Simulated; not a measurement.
# Simulated STM of Mo(310), part 2 of 3

What would an STM show on Mo(310) at several biases?

Plane-wave DFT, LDA, built-in PAW (the session's first sound run).

So far, work function, upper face (eV): step 2 (relaxation) 4.26.

## (3) Band densities for the images

This step: plane-wave DFT, LDA, built-in PAW; Tersoff-Hamann images.

In the Tersoff-Hamann model the current follows the density of the states between the Fermi level and the bias, at the tip's place. That density is a faint tail, so the mesh is dense, empty bands are added and converged tightly, and narrow windows give the spectrum.

The input, input.yaml:

```yaml
crystal:
  lattice:
    - [3.15, 0.0, 0.0]
    - [-1.575, 4.98058731, 0.0]
    - [0.0, 0.0, 25.9650571666]
  atoms:
    - { symbol: Mo, position: [0.9, 0.8, 0.3273630382] }
    - { symbol: Mo, position: [0.2, 0.4, 0.3657268075] }
    - { symbol: Mo, position: [0.5, 0.0, 0.4040905768] }
    - { symbol: Mo, position: [0.7981412003, 0.596217592, 0.4382956279] }
    - { symbol: Mo, position: [0.097110914, 0.1941551431, 0.4775089823] }
    - { symbol: Mo, position: [0.398470226, 0.7959846452, 0.515584925] }
    - { symbol: Mo, position: [0.6994667453, 0.3986794417, 0.5509766746] }
    - { symbol: Mo, position: [-0.003743537, -0.0077759507, 0.5910444352] }
    - { symbol: Mo, position: [0.2933654615, 0.5862664624, 0.627564636] }
    - { symbol: Mo, position: [0.6085913697, 0.2173289219, 0.6559527057] }
kpoints:
  mp_grid: { grid: [20, 12, 1] }
hamiltonian:
  xc: lda
scf:
  occupations: { method: fermi_dirac, width: 0.05 }
  convergence: { dr2_threshold: 1.0e-09 }
  n_extra_bands: 22
efield:
  axis: 3
  dipole_correction: true
  ramp_position: 0.97
  ramp_width: 0.06
output:
  band_densities:
    - { e_range: [-0.1, 0] }
    - { e_range: [-0.5, 0] }
    - { e_range: [-1.0, 0] }
    - { e_range: [0, 0.1] }
    - { e_range: [0, 0.5] }
    - { e_range: [0, 1.0] }
    - { e_range: [-2.0, -1.8] }
    - { e_range: [-1.8, -1.6] }
    - { e_range: [-1.6, -1.4] }
    - { e_range: [-1.4, -1.2] }
    - { e_range: [-1.2, -1.0] }
    - { e_range: [-1.0, -0.8] }
    - { e_range: [-0.8, -0.6] }
    - { e_range: [-0.6, -0.4] }
    - { e_range: [-0.4, -0.2] }
    - { e_range: [-0.2, 0.0] }
    - { e_range: [0.0, 0.2] }
    - { e_range: [0.2, 0.4] }
    - { e_range: [0.4, 0.6] }
    - { e_range: [0.6, 0.8] }
    - { e_range: [0.8, 1.0] }
    - { e_range: [1.0, 1.2] }
    - { e_range: [1.2, 1.4] }
    - { e_range: [1.4, 1.6] }
    - { e_range: [1.6, 1.8] }
    - { e_range: [1.8, 2.0] }
  band_residual_tolerance: 0.0001
  dos: { projected: true, e_range: [-5, 4] }
  write_potential: true
  write_density: true
  volumetric_format: npy
```

On the command line:

```sh
$ dft run input.yaml --threads 4 --pin off --max-ram 6144MiB --backend cpu --events-out ev --progress --plain --runs-dir out
```

Numbers of over 12 decimals in the logs are rounded to 6 here.

Output:

```text
[...]
Crystal: 10 atoms, lattice volume = 407.362 Å³
Basis set: ecut = 420 eV, 7999 PW (Γ)
Bands: 92, of which v1, the nominal top of the filled ones, is band 70 counted from 1 (69 counted from 0)
Symmetry: 1 space group operations
[...]
k-points: 122 of 240 (time reversal used)
[...]
SCF iter   1: F=—  HF=-48421.213747 eV  |F-HF|=—  |Δ(HF+E_count)|=         —  Δρ=6.38e-3  dr2=6.53e-1  ethr=1.77e-3  p=0.005 e·Å  D=2.07e-3 V/Å  ΔV_dip=-0.05 eV  dr2_dipole=4.34e-2  V_vac-E_F(+/−)=4.04/4.10 eV  ⟨swp⟩=8.0  Hψ=50867  notcnv=0  defer=216
[...]
SCF iter  11: F=-48421.190724 eV  HF=-48421.190724 eV  |F-HF|=2.91e-11  |Δ(HF+E_count)|=  2.11e-10  Δρ=1.92e-7  dr2=3.54e-10  ethr=1.00e-12  p=-0.009 e·Å  D=-3.81e-3 V/Å  ΔV_dip=0.10 eV  dr2_dipole=3.18e-12  V_vac-E_F(+/−)=4.24/4.14 eV  ⟨swp⟩=15.5  Hψ=38132  notcnv=0
SCF 1 converged in 11 iterations: F = -48421.190724 eV  dr2 = 3.54e-10
[...]
NSCF: frozen V_eff on 82 k-points
efield: sawtooth ramp at fractional position 0.9700 (kept from the solve that this one continues, or follows in the run), width 0.0600; the density the first Hamiltonian is built on has a dipole p = -0.009 e·Å; the dipole correction subtracts the counter field D = -3.81e-3 V/Å, which shifts the + side's vacuum level by +0.10 eV against the − side's; the planar-averaged density in the ramp window peaks in size at 7.5e-7 e/Å³
[...]
SCF converged after 11 iterations
Free energy (F): -48421.190724 eV
[...]
Internal energy: -48421.122507 eV  (E = F + TS)
E sigma→0 (E₀):  -48421.156615 eV
Entropy (-TS):   -0.068217 eV (-6.822 meV/atom)
Fermi energy:    5.450480 eV
Dipole field:    D = -0.003806 V/Å  (p = -0.008567 e·Å, saw-weighted, corrected)
Work function:   Φ+ = 4.2413 eV   Φ− = 4.1425 eV
[...]
--- Band table (eV; the first three rows and the last of 122) ---
  k-point 0: bands = [... 66 lower, 4.4947, 4.8441, 5.0971, 5.1971, 5.2262, 5.4338, 5.5870, 5.7193, ... 18 higher]
  k-point 1: bands = [... 66 lower, 4.5573, 4.8457, 5.0122, 5.1747, 5.2662, 5.3869, 5.6204, 5.7579, ... 18 higher]
  k-point 2: bands = [... 66 lower, 4.6595, 4.8062, 4.9087, 5.1023, 5.4204, 5.4599, 5.6464, 5.7434, ... 18 higher]
  k-point 121: bands = [... 66 lower, 4.7989, 5.0779, 5.3515, 5.7937, 5.9892, 6.0444, 6.5157, 6.6177, ... 18 higher]
--- Band densities, each state counted as filled ---
  window                                       electrons  max residual (eV)  cut levels
  e_range: [-0.1, 0]                            0.866667             4.5e-6           0
  e_range: [-0.5, 0]                            3.866667             4.5e-6           0
  e_range: [-1, 0]                              8.683333             4.5e-6           0
  e_range: [0, 0.1]                             0.725000             1.3e-5           0
  e_range: [0, 0.5]                             4.908333             3.0e-5           0
  e_range: [0, 1]                              11.650000             3.4e-5           0
  e_range: [-2, -1.8]                           2.516667             2.8e-6           0
  e_range: [-1.8, -1.6]                         2.508333             3.0e-6           0
  e_range: [-1.6, -1.4]                         2.500000             3.0e-6           0
  e_range: [-1.4, -1.2]                         2.225000             2.9e-6           0
  e_range: [-1.2, -1]                           2.241667             2.8e-6           0
  e_range: [-1, -0.8]                           2.125000             3.0e-6           0
  e_range: [-0.8, -0.6]                         1.883333             3.1e-6           0
  e_range: [-0.6, -0.4]                         1.608333             3.1e-6           0
  e_range: [-0.4, -0.2]                         1.441667             3.1e-6           0
  e_range: [-0.2, 0]                            1.625000             4.5e-6           0
  e_range: [0, 0.2]                             1.700000             2.5e-5           0
  e_range: [0.2, 0.4]                           2.225000             3.0e-5           0
  e_range: [0.4, 0.6]                           2.391667             3.0e-5           0
  e_range: [0.6, 0.8]                           2.541667             3.4e-5           0
  e_range: [0.8, 1]                             2.791667             3.3e-5           0
  e_range: [1, 1.2]                             2.975000             3.5e-5           0
  e_range: [1.2, 1.4]                           2.508333             3.5e-5           0
  e_range: [1.4, 1.6]                           3.066667             3.4e-5           0
  e_range: [1.6, 1.8]                           3.475000             3.3e-5           0
  e_range: [1.8, 2]                             2.958333             3.5e-5           0
```

It took 6.2 min on 4 threads of Arm Neoverse V1, shared host; peak memory 4.3 GiB.

This step gave:

```yaml
energy_at_zero_smearing: -48421.1566 eV
work_function_upper_face: 4.241 eV
work_function_lower_face: 4.142 eV
dipole_along_the_normal: -0.008567 e·Å
decay_constant_at_minus_0p1_v: 1.147 Å⁻¹
decay_constant_at_minus_0p5_v: 1.125 Å⁻¹
decay_constant_at_minus_1_v: 1.143 Å⁻¹
decay_constant_at_plus_0p1_v: 1.080 Å⁻¹
decay_constant_at_plus_0p5_v: 1.035 Å⁻¹
decay_constant_at_plus_1_v: 1.025 Å⁻¹
step_between_the_vacuum_levels: 0.09881 eV
```

Tip height over the top atom over a1 and a2. Constant current at the density 5.383e-04 e/Å^3, sample bias +0.5 V.

Ten even steps from '_' (2.71 Å) to '@' (3.17 Å):
```
==========++++++++++++++++++++++++++++==========
::::------------============------------::::::::
..........::::::::::::::::::::::................
__________....................__________________
____________............________________________
..................................______________
::::::::::::::::::::::::::::::::::::::::::::::::
====------------------==========================
++++++++++++++++++++++++++++++++++++++++++++++++
************************########################
%%################%%%%%%%%%%%%%%%%%%%%%%%%%%%%%%
%%%%%%%%%%%%%%%%%%%%@@@@@@@@@@@@@@@@@@@@@@@@@@%%
@@@@@@@@@@@@@@@@@@@@@@@@@@@@@@@@@@@@@@@@@@@@@@@@
@@@@@@@@@@@@@@@@@@@@@@@@@@@@@@@@@@@@@@@@@@@@@@@@
@@@@@@@@@@@@@@@@@@@@@@@@@@@@@@@@@@@@@@@@@@@@@@@@
%%%%%%%%%%%%%%%%@@@@@@@@@@@@@@@@@@@@@@@@%%%%%%%%
##############%%%%%%%%%%%%%%%%%%%%%%%%##########
****************##################**************
```
Columns: a1 from 0 to 0.958; rows upwards: a2 from 0 to 0.944.

Tip height over the top atom over a1 and a2. Constant current at the density 8.586e-06 e/Å^3, sample bias +0.5 V.

Ten even steps from '0' (4.91 Å) to '9' (5.07 Å):
```
444444444444444444444444
222222233333333222222222
111111111111111111111111
000000000000000000000000
000000000000000000000000
000000000000000000000000
111111111111111111111111
333333333333333333333333
444444444444444444444444
666666666666666666666666
777777777777777777777777
999999999999999999999999
999999999999999999999999
999999999999999999999999
999999999999999999999999
888888888899999998888888
777777777777777777777777
666666666666666666666666
```
Columns: a1 from 0 to 0.958; rows upwards: a2 from 0 to 0.944.

Tip height over the top atom over a1 and a2. Constant current at the density 5.087e-05 e/Å^3, sample bias -0.1 V.

Values in Å, 12 rows by 16 columns, each cell a mean:
```
2.85 2.84 2.84 2.83 2.82 2.81 2.80 2.79 2.79 2.79 2.80 2.81 2.82 2.83 2.84 2.85
2.74 2.74 2.74 2.73 2.73 2.72 2.72 2.71 2.71 2.71 2.71 2.72 2.72 2.73 2.74 2.74
2.69 2.70 2.70 2.70 2.70 2.70 2.70 2.70 2.69 2.69 2.68 2.68 2.68 2.68 2.68 2.69
2.75 2.76 2.76 2.77 2.77 2.77 2.77 2.76 2.75 2.74 2.73 2.73 2.73 2.73 2.73 2.74
2.89 2.90 2.91 2.91 2.91 2.91 2.91 2.90 2.89 2.88 2.86 2.86 2.86 2.86 2.87 2.88
3.01 3.02 3.03 3.03 3.03 3.03 3.02 3.01 3.00 2.99 2.97 2.97 2.97 2.98 2.99 3.00
3.13 3.14 3.14 3.14 3.14 3.13 3.12 3.11 3.10 3.09 3.08 3.08 3.08 3.09 3.10 3.11
3.19 3.19 3.20 3.20 3.19 3.18 3.17 3.16 3.14 3.13 3.13 3.13 3.14 3.15 3.16 3.17
3.21 3.21 3.21 3.21 3.20 3.19 3.17 3.16 3.15 3.14 3.14 3.14 3.16 3.17 3.18 3.20
3.18 3.18 3.18 3.18 3.16 3.15 3.13 3.12 3.11 3.10 3.11 3.11 3.13 3.14 3.16 3.17
3.10 3.10 3.09 3.08 3.07 3.05 3.04 3.03 3.02 3.02 3.02 3.04 3.05 3.07 3.08 3.09
3.00 3.00 2.99 2.98 2.96 2.95 2.93 2.92 2.92 2.92 2.93 2.94 2.96 2.97 2.99 2.99
```
Columns: a1 from 0 to 0.958; rows upwards: a2 from 0 to 0.944.

Tip height over the top atom over a1 and a2. Constant current at the density 5.203e-07 e/Å^3, sample bias -0.1 V.

Values in Å, 12 rows by 16 columns, each cell a mean:
```
4.92 4.92 4.92 4.91 4.91 4.90 4.90 4.90 4.90 4.90 4.90 4.91 4.91 4.92 4.92 4.92
4.89 4.88 4.88 4.88 4.87 4.87 4.87 4.87 4.87 4.87 4.87 4.88 4.88 4.88 4.89 4.89
4.88 4.88 4.87 4.87 4.87 4.87 4.87 4.87 4.87 4.87 4.87 4.87 4.87 4.87 4.88 4.88
4.90 4.90 4.91 4.91 4.91 4.91 4.90 4.90 4.90 4.90 4.90 4.90 4.90 4.90 4.90 4.90
4.97 4.97 4.97 4.97 4.97 4.97 4.97 4.97 4.97 4.96 4.96 4.96 4.96 4.96 4.96 4.96
5.02 5.02 5.03 5.03 5.03 5.03 5.02 5.02 5.02 5.01 5.01 5.01 5.01 5.01 5.01 5.02
5.08 5.08 5.08 5.08 5.08 5.08 5.07 5.07 5.06 5.06 5.06 5.06 5.06 5.06 5.07 5.07
5.10 5.10 5.11 5.11 5.10 5.10 5.10 5.09 5.08 5.08 5.08 5.08 5.08 5.08 5.09 5.10
5.11 5.11 5.11 5.11 5.11 5.10 5.09 5.09 5.08 5.08 5.08 5.08 5.08 5.09 5.10 5.10
5.09 5.09 5.09 5.09 5.08 5.08 5.07 5.06 5.06 5.06 5.06 5.06 5.07 5.07 5.08 5.08
5.04 5.04 5.04 5.04 5.03 5.02 5.02 5.01 5.01 5.01 5.01 5.02 5.02 5.03 5.04 5.04
4.99 4.99 4.99 4.98 4.98 4.97 4.96 4.96 4.96 4.96 4.96 4.97 4.98 4.98 4.99 4.99
```
Columns: a1 from 0 to 0.958; rows upwards: a2 from 0 to 0.944.

Density over a1 and a2. Constant height 5 Å over the top atom, sample bias -0.1 V.

Values in units of 1e-7 e/Å³, 12 rows by 16 columns, each cell a mean:
```
4.4 4.4 4.3 4.3 4.2 4.2 4.2 4.1 4.1 4.2 4.2 4.2 4.3 4.3 4.4 4.4
4.0 4.0 4.0 4.0 3.9 3.9 3.9 3.9 3.9 3.9 3.9 4.0 4.0 4.0 4.0 4.0
4.0 4.0 3.9 3.9 3.9 3.9 3.9 3.9 3.9 3.9 3.9 3.9 3.9 3.9 4.0 4.0
4.2 4.2 4.2 4.2 4.2 4.2 4.2 4.2 4.2 4.2 4.2 4.2 4.2 4.2 4.2 4.2
4.8 4.9 4.9 4.9 4.9 4.9 4.9 4.9 4.8 4.8 4.8 4.7 4.7 4.7 4.8 4.8
5.5 5.5 5.5 5.6 5.6 5.6 5.5 5.5 5.4 5.4 5.3 5.3 5.3 5.3 5.4 5.4
6.2 6.3 6.3 6.3 6.3 6.3 6.2 6.1 6.1 6.0 6.0 5.9 6.0 6.0 6.1 6.1
6.6 6.7 6.7 6.7 6.7 6.6 6.5 6.4 6.3 6.3 6.3 6.3 6.3 6.4 6.5 6.5
6.7 6.8 6.8 6.8 6.7 6.6 6.5 6.4 6.3 6.3 6.3 6.3 6.4 6.4 6.6 6.6
6.4 6.5 6.5 6.4 6.3 6.2 6.1 6.1 6.0 6.0 6.0 6.0 6.1 6.2 6.3 6.4
5.8 5.8 5.7 5.7 5.6 5.5 5.4 5.4 5.3 5.3 5.3 5.4 5.5 5.6 5.7 5.7
5.1 5.1 5.1 5.0 4.9 4.9 4.8 4.8 4.7 4.7 4.8 4.8 4.9 5.0 5.1 5.1
```
Columns: a1 from 0 to 0.958; rows upwards: a2 from 0 to 0.944.

Table of local density of states 4 A over the top atom by energy, zero at the Fermi level; values in e/(Å³ eV):

| energy (eV) | mean over the cell | over Mo (atom 10) |
| --- | --- | --- |
| -1.90 | 8.0e-6 | 9.6e-6 |
| -1.70 | 1.1e-5 | 1.2e-5 |
| -1.50 | 1.7e-5 | 1.9e-5 |
| -1.30 | 1.7e-5 | 2.2e-5 |
| -1.10 | 3.3e-5 | 3.8e-5 |
| -0.90 | 3.1e-5 | 3.2e-5 |
| -0.70 | 4.3e-5 | 4.0e-5 |
| -0.50 | 5.5e-5 | 5.7e-5 |
| -0.30 | 7.7e-5 | 9.1e-5 |
| -0.10 | 4.9e-5 | 5.9e-5 |
| -0.05 | 5.2e-5 | 6.3e-5 |
| 0.05 | 6.9e-5 | 8.9e-5 |
| 0.10 | 8.8e-5 | 1.1e-4 |
| 0.30 | 1.9e-4 | 2.4e-4 |
| 0.50 | 1.6e-4 | 2.2e-4 |
| 0.70 | 2.2e-4 | 3.6e-4 |
| 0.90 | 2.5e-4 | 4.1e-4 |
| 1.10 | 2.0e-4 | 3.2e-4 |
| 1.30 | 2.4e-4 | 3.8e-4 |
| 1.50 | 2.3e-4 | 3.9e-4 |
| 1.70 | 2.7e-4 | 4.4e-4 |
| 1.90 | 2.6e-4 | 4.3e-4 |

States from -0.1 to 0 eV. The planar mean of the window's density by height over the top atom:

| height over the top atom (Å) | planar mean of the window's density (e/Å³) |
| --- | --- |
| 1.50 | 0.00120 |
| 1.75 | 7.4e-4 |
| 2.00 | 4.5e-4 |
| 2.25 | 2.6e-4 |
| 2.50 | 1.5e-4 |
| 2.75 | 8.9e-5 |
| 3.00 | 5.1e-5 |
| 3.25 | 2.9e-5 |
| 3.50 | 1.6e-5 |
| 3.75 | 9.3e-6 |
| 4.00 | 5.2e-6 |
| 4.25 | 2.9e-6 |
| 4.50 | 1.7e-6 |
| 4.75 | 9.3e-7 |
| 5.00 | 5.2e-7 |
| 5.25 | 2.9e-7 |
| 5.50 | 1.6e-7 |
| 5.75 | 9.2e-8 |
| 6.00 | 5.2e-8 |
| 6.25 | 2.9e-8 |
| 6.50 | 1.6e-8 |
| 6.75 | 9.3e-9 |
| 7.00 | 5.3e-9 |

Projected DOS per atom over height of the atomic layer and energy from the Fermi level. Layers: Mo Mo Mo Mo Mo Mo Mo Mo Mo Mo from below.

Values in states/eV, 22 rows by 10 columns, each cell a mean:
```
0.77 1.38 0.97 0.96 0.93 0.98 0.87 0.96 1.33 1.20
1.10 1.59 1.62 1.56 1.56 1.46 1.53 1.39 1.38 1.32
1.11 1.25 1.65 1.91 1.51 1.51 2.09 1.86 1.52 1.43
1.63 1.34 1.70 1.79 1.63 1.65 1.68 1.71 1.43 1.58
1.56 1.25 1.34 1.46 1.44 1.43 1.42 1.34 1.07 1.21
2.04 1.55 1.47 1.27 1.26 1.21 1.07 1.15 1.33 1.52
2.09 1.46 1.05 0.86 1.05 1.01 0.96 1.14 1.28 1.68
1.86 1.12 0.67 0.67 0.59 0.76 0.79 0.85 1.24 1.53
1.95 0.96 0.52 0.42 0.47 0.51 0.48 0.44 0.80 1.08
1.75 0.86 0.41 0.41 0.52 0.55 0.50 0.50 0.97 1.26
1.87 1.24 0.62 0.71 0.69 0.74 0.72 0.67 1.03 1.44
1.85 1.20 0.73 0.78 0.82 0.97 0.84 0.71 1.13 1.45
1.95 1.40 1.14 0.97 1.28 1.30 1.02 0.94 1.19 1.50
1.49 1.38 1.11 1.03 1.20 1.27 0.90 0.94 1.34 1.35
1.23 1.45 1.21 1.27 1.01 0.92 1.01 1.16 1.32 1.38
1.27 1.53 1.58 1.23 1.05 0.93 1.10 1.48 1.47 1.46
1.01 1.55 1.82 1.72 1.50 1.49 1.68 1.90 1.67 1.51
0.93 1.25 1.53 1.50 1.60 1.68 1.64 1.77 1.41 1.25
0.57 1.00 1.27 1.19 1.04 1.06 1.17 1.16 1.01 0.90
0.54 1.11 1.49 1.44 1.37 1.27 1.41 1.41 1.13 0.83
0.28 0.70 1.15 1.41 1.36 1.25 1.36 1.22 0.91 0.59
0.20 0.48 0.96 1.19 1.38 1.37 1.33 1.11 0.65 0.42
```
Columns: height of the atomic layer (Å) from 8.5 to 17.0 (not evenly spaced); rows upwards: energy from the Fermi level (eV) from -4.97 to 3.01.

Band density in the ca plane at fractional y = 0.000, with atoms of Mo within 0.2 Å of it.

Ten steps, logarithmic in the rise over the least value, from '0' (0.00 × 1e-2 Å⁻³) to '9' (1.66 × 1e-2 Å⁻³), each cell a mean:
```
24568998876445666655544688987666554321000000
23567887776667766555544577776656554321000000
23566766677999865555555555455566654321000000
23456666667999964455566544345667654321000000
23566766677999864455555554445666654321000000
23567777777888765555555566666566654321000000
24568898776556666555544678886666654321000000
24578999886445677655543688987666554321000000
```
Columns run along c (16.0 Å, from fractional 0.23 to 0.85 of the cell), rows up along a (3.1 Å). Atoms in or near the plane, at fractional coordinates: Mo at (0.40, 0.50), Mo at (0.59, 0.00).

Band density in the ca plane at fractional y = 0.000, with atoms of Mo within 0.2 Å of it.

Ten steps, logarithmic in the rise over the least value, from '0' (0.000 Å⁻³) to '9' (0.055 Å⁻³), each cell a mean:
```
23567999876445666666655699997766654321100000
23567888777667666666656678887777665321100000
23466777777999865556666665566777765421100000
23456776678999965566666654456788765421000000
23466776678999865566666655456778765421100000
23567777777888765566666676677777765321100000
23567898876556666666555689987766654321100000
23568999886445667666654699997766654321100000
```
Columns run along c (16.0 Å, from fractional 0.23 to 0.85 of the cell), rows up along a (3.1 Å). Atoms in or near the plane, at fractional coordinates: Mo at (0.40, 0.50), Mo at (0.59, 0.00).

Band density in the ca plane at fractional y = 0.000, with atoms of Mo within 0.2 Å of it.

Values in Å⁻³, 5 rows by 16 columns, each cell a mean:
```
0.00 0.03 0.07 0.04 0.02 0.03 0.03 0.03 0.04 0.09 0.04 0.03 0.01 0.00 0.00 0.00
0.00 0.02 0.04 0.04 0.07 0.04 0.02 0.03 0.02 0.02 0.04 0.04 0.01 0.00 0.00 0.00
0.00 0.02 0.03 0.04 0.11 0.06 0.03 0.03 0.02 0.02 0.03 0.05 0.01 0.00 0.00 0.00
0.00 0.02 0.05 0.04 0.05 0.03 0.03 0.03 0.03 0.04 0.04 0.03 0.01 0.00 0.00 0.00
0.00 0.03 0.08 0.04 0.02 0.03 0.03 0.03 0.04 0.11 0.05 0.02 0.01 0.00 0.00 0.00
```
Columns run along c (16.0 Å, from fractional 0.23 to 0.85 of the cell), rows up along a (3.1 Å). Atoms in or near the plane, at fractional coordinates: Mo at (0.40, 0.50), Mo at (0.59, 0.00).

By hand: a state at energy E under a flat barrier decays with κ = 0.512 √(barrier in eV) Å⁻¹. For the window at +0.1 V the mean barrier is 4.24 − (+0.05) = 4.19 eV, so κ = 1.05 Å⁻¹ for states at the zone centre; the fit gives 1.08 Å⁻¹. It is larger, as for states with momentum along the surface, which decay faster.

Over the biases and setpoints the corrugation runs from 0.16 to 0.74 Å.

(Part 2 of 3 ends here.)

[Logs are printed without paths, hosts, clocks, repeated set-up lines and the standing remarks that a program may print on its own settings, such as how far it seeks lower states.]

[Hosts, paths, dates, database ids (printed as entryN), source tags and the programs' standing remarks are cut or masked in the printed files.]
